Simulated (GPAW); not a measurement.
## Fe chain with one P atom in line: current against bias, fitted and tested on a withheld row

System: Fe chain with one P atom in line, 12 Fe and 1 P in the cell. Cell as run: a = 9.000, b = 9.000, c = 29.095 Å, angles 90.0, 90.0, 90.0°, 13 atoms. From the study “Ballistic transport through a Fe chain with one P atom in line, from relaxation to T(E)”.

Method: GPAW LCAO, PAW setups; relaxation of the junction within the symmetry of its start, lead ends held; GPAW LCAO, PAW setups; Landauer transmission from Green's functions with principal layers (ASE), zero bias (GPAW 26.7.0). Settings shared by all rows: DZP basis, PBE, grid spacing 0.18 Å, smearing width 0.1 eV, energies (-2, 2, 0.025) eV, broadening 0.0001 eV, 1×1×3 SCF mesh, 17 k-points along the leads, period 6.78 Å, temperature 300 K, collinear spin, starting moments on Fe, summing to 36 μB. The leads kept an estimated spacing and the cell its length, so the junction may be under some tension or compression. The geometry comes from the orbital basis, which tends to overbind, and kept the symmetry of the start, so a structure of lower symmetry may lie lower. The currents use the zero-bias T(E) throughout, which holds only while the bias is small against the distance to the nearest feature. One magnetic start was tried; another order may lie lower.

Current through one cell, from the zero-bias transmission. not self-consistent under bias; the bias window is split evenly.

Computed values, one withheld:

| bias (V) | current (μA) |
| --- | --- |
| 0.1 | 11.6 |
| 0.2 | 23.2 |
| 0.5 | 58.0 |
| 1 | ? |
| 1.5 | 171.6 |
| 2 | 225.1 |

Q: Choose a law, fit it, and give the withheld current (bias = 1 V).

**Law.** With a transmission fixed at zero bias and a window split evenly, the current is odd in the bias: the first term is the conductance and the next ones follow the change of the transmission across the window. In symbols, I = c1 V + c3 V³ + c5 V⁵, with current in μA.

**Fit.** Least squares on 5 rows gives c1 = 116.13, c3 = -0.60637 and c5 = -0.072187.

| bias (V) | computed | fit | computed − fit |
| --- | --- | --- | --- |
| 0.1 | 11.6 | 11.61 | -0.01 |
| 0.2 | 23.2 | 23.22 | -0.02 |
| 0.5 | 58.0 | 57.99 | 0.01 |
| 1.5 | 171.6 | 171.60 | 0.00 |
| 2 | 225.1 | 225.10 | 0.00 |

In this fit the linear term is a conductance of 1.5 G₀ (G₀ = 77.48 μS).

**Prediction.** At bias = 1 V the law predicts 115.45 μA. The computed value is 115.4 μA, within one unit of its last digit of the prediction. The row lies between fitted rows, so this is an interpolation. The miss is of the size of the rounding of the printed values.

Cost of the run (GPAW, transmission, PBE, LCAO, spin-polarised, Fe12P, 13 atoms, k-mesh 1×1×3, basis dzp, transverse mesh 1×1): 8.4 min of wall time on 1 thread of Arm Neoverse V1, shared host.

[Hosts, paths, dates, database ids (printed as entryN), source tags and the programs' standing remarks are cut or masked in the printed files.]
